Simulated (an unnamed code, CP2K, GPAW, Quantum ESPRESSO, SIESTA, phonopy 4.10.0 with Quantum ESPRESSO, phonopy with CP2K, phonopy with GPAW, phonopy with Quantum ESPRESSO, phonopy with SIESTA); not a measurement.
# MgTlBr3 (Pm-3m): zone-centre modes from displaced atoms

Aim: the zone-centre modes of MgTlBr3 (Pm-3m) from the forces on displaced atoms, in more than one program.

Main program and level: Quantum ESPRESSO 7.5; DFT LDA, plane waves, GBRV ultrasoft pseudopotentials (first level).

The structure was built from a prototype and need not be the compound's stable phase.

### 1. Set-up

It takes space group Pm-3m (No. 221, cubic). The conventional cell has a = 5.253 Å, b = 5.253 Å, c = 5.253 Å, α = 90.00°, β = 90.00°, γ = 90.00°. Nearest to Tl lie 12 Br at 3.71 Å. Nearest to Mg lie 6 Br at 2.63 Å. Br has 2 Mg at 2.63 Å nearest. Farther neighbours and most contacts between anions are not listed.

Structure file:

```cif
data_structure
_symmetry_space_group_name_H-M 'P 1'
_symmetry_Int_Tables_number 1
_cell_length_a 5.2528
_cell_length_b 5.2528
_cell_length_c 5.2528
_cell_angle_alpha 90.000
_cell_angle_beta 90.000
_cell_angle_gamma 90.000
_cell_volume 144.93
loop_
_atom_site_label
_atom_site_type_symbol
_atom_site_fract_x
_atom_site_fract_y
_atom_site_fract_z
_atom_site_occupancy
Tl1 Tl 0.00000 0.00000 0.00000 1
Mg2 Mg 0.50000 0.50000 0.50000 1
Br3 Br 0.50000 0.50000 0.00000 1
Br4 Br 0.50000 0.00000 0.50000 1
Br5 Br 0.00000 0.50000 0.50000 1
```

### 2. A probe with smearing

A cheap run with smearing and empty bands tells whether the crystal has a gap, which sets the smearing width and the k meshes later on.

This step: DFT LDA, scalar-relativistic, plane waves, PAW; PAW set soft_1 (unnamed code).

input.yaml reads:

```yaml
crystal:
  lattice:
    - [5.2528, 0.0, 0.0]
    - [0.0, 5.2528, 0.0]
    - [0.0, 0.0, 5.2528]
  atoms:
    - { symbol: Tl, position: [0.0, 0.0, 0.0] }
    - { symbol: Mg, position: [0.5, 0.5, 0.5] }
    - { symbol: Br, position: [0.5, 0.5, 0.0] }
    - { symbol: Br, position: [0.5, 0.0, 0.5] }
    - { symbol: Br, position: [0.0, 0.5, 0.5] }
kpoints:
  mp_grid: { grid: [4, 4, 4] }
hamiltonian:
  xc: lda
  pseudopotentials: { kind: paw, paw: { folder: soft_1 }, xc_functional: pbe }
scf:
  occupations: { method: gaussian, width: 0.1 }
output:
  forces: true
  stress: true
  eigenvalues: true
```

Launch:

```console
$ dft run input.yaml --threads 4 --pin off --max-ram 9216MiB --backend cpu --events-out ev --progress --plain --runs-dir out
```

Numbers of over 12 decimals in the logs are rounded to 6 here.

Output:

```text
Engine: dft, aarch64-unknown-linux-gnu
Pseudopotentials: kind: paw
Pseudopotential: Tl, paw, valence charge 13, recommended cutoff 420 eV (normal), soft_1/Tl.paw
Pseudopotential: Mg, paw, valence charge 10, recommended cutoff 420 eV (normal), soft_1/Mg.paw
Pseudopotential: Br, paw, valence charge 7, recommended cutoff 420 eV (normal), soft_1/Br.paw
Functional definition: SPW92
  exchange = slater_x
  correlation = pw_c
Crystal: 5 atoms, lattice volume = 144.935 Å³
Basis set: ecut = 420 eV, 2897 PW (Γ)
Bands: 27, of which v1, the nominal top of the filled ones, is band 22 counted from 1 (21 counted from 0)
Symmetry: 48 space group operations
Space group: Pm-3m (ITA 221), of the structure as read, at distance tolerance 5.3e-5 Å
k-points: 10 of 64
Non-local potential: Tl, projectors of the file, l = 0: 2, l = 1: 2, l = 2: 2, l = 3: 1
Non-local potential: Mg, projectors of the file, l = 0: 3, l = 1: 2, l = 2: 1
[...]
Σ components = -21137.036760   (vs F -21137.036760, Δ=0.00e0)
--- Forces (eV/Å), atoms counted from 1 ---
  atom   1  Tl    -0.00000000    -0.00000000    -0.00000000
  atom   2  Mg     0.00000000    -0.00000000    -0.00000000
  atom   3  Br    -0.00000000     0.00000000     0.00000000
  atom   4  Br     0.00000000     0.00000000     0.00000000
  atom   5  Br     0.00000000     0.00000000    -0.00000000
  max |Σ_I F_I| component: 1.96e-29 eV/Å
--- Stress (GPa, compression-positive) ---
       -1.928428      -0.000000       0.000000
        0.000000      -1.928428       0.000000
        0.000000       0.000000      -1.928428
  P = ⅓ Tr σ = -1.9284 GPa (-19.284 kbar)
--- Band table (eV; the first three rows and the last of 10) ---
  k-point 0: bands = [... 18 lower, 2.6231, 2.8240, 2.8240, 2.8240, 6.1459, 9.0285, 9.0285, 9.0285]
  k-point 1: bands = [... 18 lower, 2.5171, 2.6495, 2.8018, 2.8018, 7.1446, 7.5473, 8.5196, 8.5196]
  k-point 2: bands = [... 18 lower, 2.4178, 2.7952, 2.8522, 2.8522, 6.5532, 8.1755, 8.1755, 8.4711]
  k-point 9: bands = [... 18 lower, 2.3503, 3.4879, 3.4879, 3.4879, 8.9426, 8.9426, 8.9426, 9.2022]
[key lines of the parts left out:]
SCF converged after 7 iterations
Free energy (F): -21137.036760 eV
Fermi energy:    4.822444 eV
```

Wall time 0.69 s (4 threads of Arm Neoverse V2, shared host); peak memory 0.39 GiB; 2.1 s of CPU time.

Worked out from the results:

| Property | Result |
| --- | --- |
| pressure | -1.928 GPa |
| gap on the k-mesh | 2.655 eV |
| volume per atom | 28.99 Å³ |

A gap of 2.7 eV opens on this mesh, so the crystal is taken as an insulator; the start stands at -1.9 GPa.

### 3. The level's own cell, Quantum ESPRESSO LDA

A level has its own equilibrium cell, which is sought here; levels that aren't relaxed below take the first one's cell. Plane waves with GBRV ultrasoft potentials: the basis doesn't move with the atoms and converges with the cutoff.

This step: DFT LDA, plane waves, GBRV ultrasoft pseudopotentials (Quantum ESPRESSO 7.5).

relax.py reads:

```python
import os
import numpy as np
from ase.io import read, write
from ase.calculators.espresso import Espresso, EspressoProfile
from ase.constraints import FixSymmetry
from ase.optimize import BFGS
from ase.filters import FrechetCellFilter

def calculator(label):
    return Espresso(profile=EspressoProfile(command='mpirun -n 4 pw.x -nk 4', pseudo_dir=os.path.abspath('pseudo')), directory=label,
                    pseudopotentials={'Tl': 'Tl.upf', 'Mg': 'Mg.upf', 'Br': 'Br.upf'}, kpts=(4, 4, 4),
                    input_data=dict(ecutwfc=61.0, ecutrho=366.0, occupations='smearing', smearing='gaussian', degauss=0.002, conv_thr=1e-10,
                                    mixing_beta=0.7, electron_maxstep=200, tprnfor=True, tstress=True))

atoms = read('POSCAR')
atoms.set_constraint(FixSymmetry(atoms, symprec=1e-3))
atoms.calc = calculator('relax')
opt = BFGS(FrechetCellFilter(atoms), trajectory='relax.traj')
if not opt.run(fmax=0.002, steps=80):
    raise RuntimeError('relaxation not converged')
print('cell', atoms.cell.cellpar().round(4), 'volume per atom', round(atoms.get_volume() / len(atoms), 4))
```

POSCAR reads:

```
Tl Mg Br
 1.0000000000000000
     5.2527999999999997    0.0000000000000000    0.0000000000000000
     0.0000000000000000    5.2527999999999997    0.0000000000000000
     0.0000000000000000    0.0000000000000000    5.2527999999999997
 Tl  Mg  Br 
   1   1   3
Direct
  0.0000000000000000  0.0000000000000000  0.0000000000000000
  0.4999999999999999  0.4999999999999999  0.4999999999999999
  0.4999999999999999  0.4999999999999999  0.0000000000000000
  0.4999999999999999  0.0000000000000000  0.4999999999999999
  0.0000000000000000  0.4999999999999999  0.4999999999999999
```

Launch:

```console
$ python relax.py
```

Output:

```text
[clock times left out]
Step          Energy          fmax
BFGS:    0    -5578.647022        0.367255
BFGS:    1    -5578.652460        0.350553
BFGS:    2    -5578.702304        0.025580
BFGS:    3    -5578.703049        0.002195
BFGS:    4    -5578.702944        0.000050
cell [ 5.1401  5.1401  5.1401 90.     90.     90.    ] volume per atom 27.1605
```

Hardware: 4 MPI ranks.

Step by step:

| step | energy less that of the first step (eV) | volume (Å³) |
| --- | --- | --- |
| 1 | 0.0000 | 144.93 |
| 2 | -0.0054 | 144.48 |
| 3 | -0.0553 | 135.24 |
| 4 | -0.0560 | 135.85 |
| 5 | -0.0559 | 135.80 |

| conventional cell, symmetrised | before | after | change |
| --- | --- | --- | --- |
| a (Å) | 5.253 | 5.140 | -2.1 % |
| b (Å) | 5.253 | 5.140 | -2.1 % |
| c (Å) | 5.253 | 5.140 | -2.1 % |
| volume (Å³/atom) | 28.99 | 27.16 | -6.3 % |

The relaxed structure:

```xyz
5
Lattice="5.1401 0.0000 0.0000 0.0000 5.1401 0.0000 0.0000 0.0000 5.1401" Properties=species:S:1:pos:R:3 pbc="T T T"
Tl    0.0000    0.0000    0.0000
Mg    2.5700    2.5700    2.5700
Br    2.5700    2.5700    0.0000
Br    2.5700    0.0000    2.5700
Br    0.0000    2.5700    2.5700
```

Worked out from the results:

```yaml
volume_per_atom: 27.16 Å³
```

The cutoff is raised for this step, since the stress converges more slowly than the forces and a low one would shrink the cell.

### 4. Forces on displaced atoms, Quantum ESPRESSO LDA (own cell)

At the zone centre all cells move alike, so single atoms of the unit cell are moved, by 0.02 Å along the few directions that symmetry leaves unlike.

forces.py reads:

```python
import os
import numpy as np
from ase.io import read, write
from ase.calculators.espresso import Espresso, EspressoProfile
from glob import glob

def calculator(label):
    return Espresso(profile=EspressoProfile(command='mpirun -n 4 pw.x -nk 4', pseudo_dir=os.path.abspath('pseudo')), directory=label,
                    pseudopotentials={'Tl': 'Tl.upf', 'Mg': 'Mg.upf', 'Br': 'Br.upf'}, kpts=(4, 4, 4),
                    input_data=dict(ecutwfc=45.0, ecutrho=270.0, occupations='smearing', smearing='gaussian', degauss=0.002, conv_thr=1e-10,
                                    mixing_beta=0.7, electron_maxstep=200, tprnfor=True, tstress=False))

forces = []
for name in sorted(glob('POSCAR-*')):
    atoms = read(name, format='vasp')
    atoms.calc = calculator(name.replace('POSCAR', 'disp'))
    forces.append(atoms.get_forces())
    print(name, 'energy', round(atoms.get_potential_energy(), 6), 'eV  largest force', round(float(abs(forces[-1]).max()), 5), 'eV/A', flush=True)
np.save('forces.npy', np.array(forces))
```

POSCAR reads:

```
Tl Mg Br
 1.0000000000000000
     5.1400722999999973    0.0000000000000000    0.0000000000000000
     0.0000000000000000    5.1400722999999973    0.0000000000000000
     0.0000000000000000    0.0000000000000000    5.1400722999999973
 Tl  Mg  Br 
   1   1   3
Direct
  0.0000000000000000  0.0000000000000000  0.0000000000000000
  0.5000000000000000  0.5000000000000000  0.5000000000000000
  0.5000000000000000  0.5000000000000000  0.0000000000000000
  0.5000000000000000  0.0000000000000000  0.5000000000000000
  0.0000000000000000  0.5000000000000000  0.5000000000000000
```

displace.py reads:

```python
import phonopy
from phonopy.interface.calculator import read_crystal_structure, write_supercells_with_displacements

cell, info = read_crystal_structure('POSCAR', interface_mode='vasp')
ph = phonopy.Phonopy(cell, supercell_matrix=[1, 1, 1], primitive_matrix='P')
ph.generate_displacements(distance=0.02)
write_supercells_with_displacements('vasp', ph.supercell, ph.supercells_with_displacements)
ph.save('phonopy_disp.yaml')
print(len(ph.supercells_with_displacements), 'displaced supercells of', len(ph.supercell), 'atoms')
```

Launch:

```console
$ python displace.py
$ python forces.py
```

Output:

```text
POSCAR-001 energy -5578.678063 eV  largest force 0.00469 eV/A
POSCAR-002 energy -5578.677275 eV  largest force 0.09443 eV/A
POSCAR-003 energy -5578.677256 eV  largest force 0.10556 eV/A
```

The largest force components lie between 0.0047 and 0.11 eV/Å; forces this small want a tight SCF. The forces are taken at 45 Ry, well under the cutoff of the relaxation, so they carry a larger basis error.

### 5. Force constants by phonopy, Quantum ESPRESSO LDA (own cell)

Forces over shifts give the constants, symmetry fills in the rest, and the drift of the forces is removed so that the acoustic modes vanish at Γ.

phonons.py reads:

```python
import numpy as np
import phonopy

ph = phonopy.load('phonopy_disp.yaml', produce_fc=False, is_nac=False)
f = np.load('forces.npy')
ph.forces = f - f.mean(axis=1, keepdims=True)
ph.produce_force_constants()
ph.symmetrize_force_constants()
ph.run_qpoints([[0, 0, 0]])
print('THz', np.round(ph.qpoints.frequencies[0], 3))
ph.set_irreps([0, 0, 0], degeneracy_tolerance=0.05)
ph.show_irreps()
```

Launch:

```console
$ python phonons.py
```

Output:

```text
THz [-0.793 -0.793 -0.793 -0.    -0.    -0.     1.296  1.296  1.296  2.328
  2.328  2.328  7.705  7.705  7.705]

-------------------------------
  Irreducible representations
-------------------------------
q-point: [0. 0. 0.]
Point group: m-3m
Point group at q-point: m-3m

Original rotation matrices:

     1         2         3         4         5         6
 --------  --------  --------  --------  --------  --------
  1  0  0  -1  0  0   0 -1  0   0  1  0  -1  0  0   1  0  0
  0  1  0   0 -1  0   1  0  0  -1  0  0   0 -1  0   0  1  0
  0  0  1   0  0 -1   0  0  1   0  0 -1   0  0  1   0  0 -1

     7         8         9        10        11        12
 --------  --------  --------  --------  --------  --------
  0  1  0   0 -1  0   1  0  0  -1  0  0   0 -1  0   0  1  0
 -1  0  0   1  0  0   0 -1  0   0  1  0  -1  0  0   1  0  0
  0  0  1   0  0 -1   0  0 -1   0  0  1   0  0 -1   0  0  1

    13        14        15        16        17        18
 --------  --------  --------  --------  --------  --------
 -1  0  0   1  0  0   0  1  0   0 -1  0   0  0  1   0  0 -1
  0  1  0   0 -1  0   1  0  0  -1  0  0   1  0  0  -1  0  0
  0  0 -1   0  0  1   0  0 -1   0  0  1   0  1  0   0 -1  0

    19        20        21        22        23        24
 --------  --------  --------  --------  --------  --------
  0  0  1   0  0 -1   0  0  1   0  0 -1   0  0  1   0  0 -1
  0 -1  0   0  1  0  -1  0  0   1  0  0   0  1  0   0 -1  0
  1  0  0  -1  0  0   0 -1  0   0  1  0  -1  0  0   1  0  0

    25        26        27        28        29        30
 --------  --------  --------  --------  --------  --------
  0  0 -1   0  0  1   0  0 -1   0  0  1   0  0 -1   0  0  1
  1  0  0  -1  0  0   0 -1  0   0  1  0  -1  0  0   1  0  0
  0 -1  0   0  1  0  -1  0  0   1  0  0   0  1  0   0 -1  0

    31        32        33        34        35        36
 --------  --------  --------  --------  --------  --------
  0  0 -1   0  0  1   0  1  0   0 -1  0   1  0  0  -1  0  0
[...]
37        38        39        40        41        42
 --------  --------  --------  --------  --------  --------
[...]
43        44        45        46        47        48
 --------  --------  --------  --------  --------  --------
[...]
Transformation matrix:

 1.000  0.000  0.000
 0.000  1.000  0.000
 0.000  0.000  1.000

Rotation matrices after transformation matrix:

     E         i        C4        S4       C4^2       sgh
 --------  --------  --------  --------  --------  --------
[...]
C4        S4       C4^2       sgh       C2        sgd
 --------  --------  --------  --------  --------  --------
[...]
C4^2       sgh       C2        sgd       C3        S6
 --------  --------  --------  --------  --------  --------
[...]
C2        sgd       C3        S6        C4        S4
 --------  --------  --------  --------  --------  --------
[...]
C3        S6        C2        sgd       C3        S6
 --------  --------  --------  --------  --------  --------
[...]
C4        S4        C3        S6        C4        S4
 --------  --------  --------  --------  --------  --------
[...]
0  1  0   0 -1  0   0  0  1   0  0 -1   0  0  1   0  0 -1
  1  0  0  -1  0  0   1  0  0  -1  0  0   0 -1  0   0  1  0

    C3        S6        C2        sgd       C3        S6
 --------  --------  --------  --------  --------  --------
  0 -1  0   0  1  0  -1  0  0   1  0  0   0 -1  0   0  1  0
  0  0  1   0  0 -1   0  0  1   0  0 -1   0  0 -1   0  0  1
 -1  0  0   1  0  0   0  1  0   0 -1  0   1  0  0  -1  0  0

    C2        sgd       C3        S6        C4        S4
 --------  --------  --------  --------  --------  --------
 -1  0  0   1  0  0   0  1  0   0 -1  0   1  0  0  -1  0  0
  0  0 -1   0  0  1   0  0 -1   0  0  1   0  0 -1   0  0  1
  0 -1  0   0  1  0  -1  0  0   1  0  0   0  1  0   0 -1  0

Character table:

  1 (  -0.793): T1u
    ( 3,   0.0) ( 3, 180.0) ( 1,   0.0) ( 1, 180.0) ( 1, 180.0) ( 1,   0.0)
    ( 1,   0.0) ( 1, 180.0) ( 1, 180.0) ( 1,   0.0) ( 1, 180.0) ( 1,   0.0)
    ( 1, 180.0) ( 1,   0.0) ( 1, 180.0) ( 1,   0.0) ( 0,   0.0) ( 0,   0.0)
    ( 1, 180.0) ( 1,   0.0) ( 0,   0.0) ( 0,   0.0) ( 1,   0.0) ( 1, 180.0)
    ( 0,   0.0) ( 0,   0.0) ( 1, 180.0) ( 1,   0.0) ( 0,   0.0) ( 0,   0.0)
    ( 1,   0.0) ( 1, 180.0) ( 0,   0.0) ( 0,   0.0) ( 1,   0.0) ( 1, 180.0)
    ( 0,   0.0) ( 0,   0.0) ( 1, 180.0) ( 1,   0.0) ( 0,   0.0) ( 0,   0.0)
    ( 1, 180.0) ( 1,   0.0) ( 0,   0.0) ( 0,   0.0) ( 1,   0.0) ( 1, 180.0)

  4 (  -0.000): T1u
    ( 3,   0.0) ( 3, 180.0) ( 1,   0.0) ( 1, 180.0) ( 1, 180.0) ( 1,   0.0)
    ( 1,   0.0) ( 1, 180.0) ( 1, 180.0) ( 1,   0.0) ( 1, 180.0) ( 1,   0.0)
    ( 1, 180.0) ( 1,   0.0) ( 1, 180.0) ( 1,   0.0) ( 0,   0.0) ( 0,   0.0)
    ( 1, 180.0) ( 1,   0.0) ( 0,   0.0) ( 0,   0.0) ( 1,   0.0) ( 1, 180.0)
    ( 0,   0.0) ( 0,   0.0) ( 1, 180.0) ( 1,   0.0) ( 0,   0.0) ( 0,   0.0)
    ( 1,   0.0) ( 1, 180.0) ( 0,   0.0) ( 0,   0.0) ( 1,   0.0) ( 1, 180.0)
    ( 0,   0.0) ( 0,   0.0) ( 1, 180.0) ( 1,   0.0) ( 0,   0.0) ( 0,   0.0)
    ( 1, 180.0) ( 1,   0.0) ( 0,   0.0) ( 0,   0.0) ( 1,   0.0) ( 1, 180.0)

  7 (   1.296): T2u
[...]
10 (   2.328): T1u
[...]
13 (   7.705): T1u
    ( 3,   0.0) ( 3, 180.0) ( 1,   0.0) ( 1, 180.0) ( 1, 180.0) ( 1,   0.0)
    ( 1,   0.0) ( 1, 180.0) ( 1, 180.0) ( 1,   0.0) ( 1, 180.0) ( 1,   0.0)
    ( 1, 180.0) ( 1,   0.0) ( 1, 180.0) ( 1,   0.0) ( 0,   0.0) ( 0,   0.0)
    ( 1, 180.0) ( 1,   0.0) ( 0,   0.0) ( 0,   0.0) ( 1,   0.0) ( 1, 180.0)
    ( 0,   0.0) ( 0,   0.0) ( 1, 180.0) ( 1,   0.0) ( 0,   0.0) ( 0,   0.0)
    ( 1,   0.0) ( 1, 180.0) ( 0,   0.0) ( 0,   0.0) ( 1,   0.0) ( 1, 180.0)
    ( 0,   0.0) ( 0,   0.0) ( 1, 180.0) ( 1,   0.0) ( 0,   0.0) ( 0,   0.0)
    ( 1, 180.0) ( 1,   0.0) ( 0,   0.0) ( 0,   0.0) ( 1,   0.0) ( 1, 180.0)
```

Worked out from the results:

```
highest optical zone-centre mode (no LO-TO term) : 257 cm⁻¹
lowest optical zone-centre mode                  : -26.45 cm⁻¹
```

No LO-TO term; unit eigenvectors of the mass-weighted matrix. Modes at Γ, with each element's share of the kinetic energy (negative means imaginary):

| mode | frequency (cm⁻¹) | symmetry | Tl % | Mg % | Br % |
| --- | --- | --- | --- | --- | --- |
| 1 | -26.4 | T1u | 55 | 1 | 43 |
| 2 | -26.4 | T1u | 55 | 1 | 43 |
| 3 | -26.4 | T1u | 55 | 1 | 43 |
| 4 | 0.0 | T1u | 44 | 5 | 51 |
| 5 | 0.0 | T1u | 44 | 5 | 51 |
| 6 | 0.0 | T1u | 44 | 5 | 51 |
| 7 | 43.2 | T2u | 0 | 0 | 100 |
| 8 | 43.2 | T2u | 0 | 0 | 100 |
| 9 | 43.2 | T2u | 0 | 0 | 100 |
| 10 | 77.6 | T1u | 1 | 29 | 69 |
| 11 | 77.6 | T1u | 1 | 29 | 69 |
| 12 | 77.6 | T1u | 1 | 29 | 69 |
| 13 | 257.0 | T1u | 0 | 64 | 36 |
| 14 | 257.0 | T1u | 0 | 64 | 36 |
| 15 | 257.0 | T1u | 0 | 64 | 36 |

Displacements in mode 3 (-26.4 cm⁻¹), the largest set to 1:
```
Tl1  1.00 -0.38  0.33
Mg2 -0.46  0.18 -0.15
Br3 -0.91  0.35 -0.19
Br4 -0.91  0.23 -0.30
Br5 -0.59  0.35 -0.30
```

Displacements in mode 8 (43.2 cm⁻¹), the largest set to 1:
```
Tl1  0.00  0.00  0.00
Mg2  0.00  0.00  0.00
Br3  0.26  0.27  0.00
Br4 -0.26  0.00 -1.00
Br5  0.00 -0.27  1.00
```

The lowest optical mode at Γ is imaginary, 26i cm⁻¹.

### 6. The level's own cell, GPAW LDA

A level has its own equilibrium cell, which is sought here; levels that aren't relaxed below take the first one's cell. Plane waves don't move with the atoms and converge with the cutoff; the PAW setups add fixed atomic parts.

This step: DFT LDA, scalar-relativistic, plane waves, GPAW PAW setups (GPAW 26.7.0).

relax.py reads:

```python
import os
import numpy as np
from ase.io import read, write
from gpaw import GPAW, PW, FermiDirac
from ase.constraints import FixSymmetry
from ase.optimize import BFGS
from ase.filters import FrechetCellFilter

def calculator(label):
    return GPAW(mode=PW(850), xc='LDA', kpts={'size': (4, 4, 4), 'gamma': True}, occupations=FermiDirac(0.01),
                convergence={'forces': 1e-4, 'density': 1e-7}, maxiter=200, txt=label + '.txt')

atoms = read('POSCAR')
atoms.set_constraint(FixSymmetry(atoms, symprec=1e-3))
atoms.calc = calculator('relax')
opt = BFGS(FrechetCellFilter(atoms), trajectory='relax.traj')
if not opt.run(fmax=0.002, steps=80):
    raise RuntimeError('relaxation not converged')
print('cell', atoms.cell.cellpar().round(4), 'volume per atom', round(atoms.get_volume() / len(atoms), 4))
```

POSCAR is that of step 4.

Launch:

```console
$ mpirun -n 4 gpaw python relax.py
```

Output:

```text
[clock times left out]
Step          Energy          fmax
BFGS:    0      -17.208499        0.017556
BFGS:    1      -17.208516        0.016638
BFGS:    2      -17.208645        0.000042
cell [ 5.145  5.145  5.145 90.    90.    90.   ] volume per atom 27.2387
cell [ 5.145  5.145  5.145 90.    90.    90.   ] volume per atom 27.2387
cell [ 5.145  5.145  5.145 90.    90.    90.   ] volume per atom 27.2387
cell [ 5.145  5.145  5.145 90.    90.    90.   ] volume per atom 27.2387
```

Little changed from the start: no atom moved by 0.005 Å and no cell edge by 0.1 %.

Numbers from this step:

| Item | Value |
| --- | --- |
| volume per atom | 27.24 Å³ |

Its volume is 0.3 % above that of the first level. The cutoff is raised for this step, since the stress converges more slowly than the forces and a low one would shrink the cell.

(Part 1 of 3 ends here.)

[Host names and launcher messages were left out of these logs when they were recorded.]

[Logs are printed without paths, hosts, clocks, repeated set-up lines and the standing remarks that a program may print on its own settings, such as how far it seeks lower states.]

[Hosts, paths, dates, database ids (printed as entryN), source tags and the programs' standing remarks are cut or masked in the printed files.]
